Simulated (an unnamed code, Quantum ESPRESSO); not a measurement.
Records of electronic-structure calculations.

```
Mode couplings of ReW in the B2 ordering in a second program
1.0
     3.14685    0.00000    0.00000
     0.00000    3.14685    0.00000
     0.00000    0.00000    3.14685
Re W
1 1
Direct
  0.00000 0.00000 0.00000
  0.50000 0.50000 0.50000
# method: DFT PBE, scalar-relativistic, plane waves, PAW (and 1 further level or step)
# program: the unnamed code and Quantum ESPRESSO 7.5
# settings of one run: cutoff 420 eV, 6×6×6 k-mesh, Fermi-Dirac occupations, smearing width 0.1 eV, 8×8×8 scattering mesh, electron occupations off, 2×2×2 q-mesh
# notes: The structure was built from a prototype and need not be the compound’s stable phase. The resistivity is not converged: the component that moves most changes by 22 % between the two finest meshes at 300 K. No spin–orbit coupling, which matters for Re and W. The structure is a hand-built model. In the run quoted no mode is imaginary at the wavevectors of the 2×2×2 mesh; wavevectors off that mesh are interpolated. Only scattering by harmonic phonons counts; impurities, grain boundaries and thermal expansion are left out. The structure was built by hand as an ordered model, and its stability against other phases was not tested.
# run: PBE, q 2×2×2, k 6×6×6, scattering 8×8×8 (Fermi–Dirac smearing of 0.1 eV)
# coupling constant λ: 0.916
# log mean phonon energy ħω_log: 15.1 meV
# states at the Fermi level: 0.741 states/eV/spin/cell
# resistivity at 300 K: 14.6 μΩ cm
# Drude plasma energy: 8.24 eV
# resistivity times mean free path: 5.57 × 10⁻¹⁶ Ω m²
# Hall coefficient at 300 K: -3.3 × 10⁻¹¹ m³/C
# change between its two finest scattering meshes: λ 17 %, resistivity at 300 K 22 %
# time of that run: 20 s
# coupling λ by Gaussian sums at 0.2 eV, Quantum ESPRESSO, GBRV, cutoff 612 eV, q 2×2×2, k 6×6×6: 0.508
# coupling λ by Gaussian sums at 0.2 eV, Quantum ESPRESSO, GBRV, cutoff 612 eV, q 2×2×2, k 10×10×10: 2.25
```

Wall times in the study that this comes from, which may hold more runs than are used here (PBE, ReW, 2 atoms), on shared hosts:

| program | run | k-mesh | cutoff | q-mesh | dense mesh | hardware | wall time |
| --- | --- | --- | --- | --- | --- | --- | --- |
| unnamed code | SCF | 6×6×6 | 420 eV | – | – | 4 threads of Arm Neoverse V2 | 0.87 s |
| unnamed code | cell relaxation | 10×10×10 | 420 eV | – | – | 4 threads of Arm Neoverse V2 | 2.8 s |
| unnamed code | DFPT phonons and electron-phonon coupling | 6×6×6 | 420 eV | 2×2×2 | 8×8×8 | 4 threads of Arm Neoverse V2 | 20 s |

Each time is that of one step. Some steps read the files of earlier runs, which need not all be listed here.

[Logs are printed without paths, hosts, clocks, repeated set-up lines and the standing remarks that a program may print on its own settings, such as how far it seeks lower states.]

[Hosts, paths, dates, database ids (printed as entryN), source tags and the programs' standing remarks are cut or masked in the printed files.]
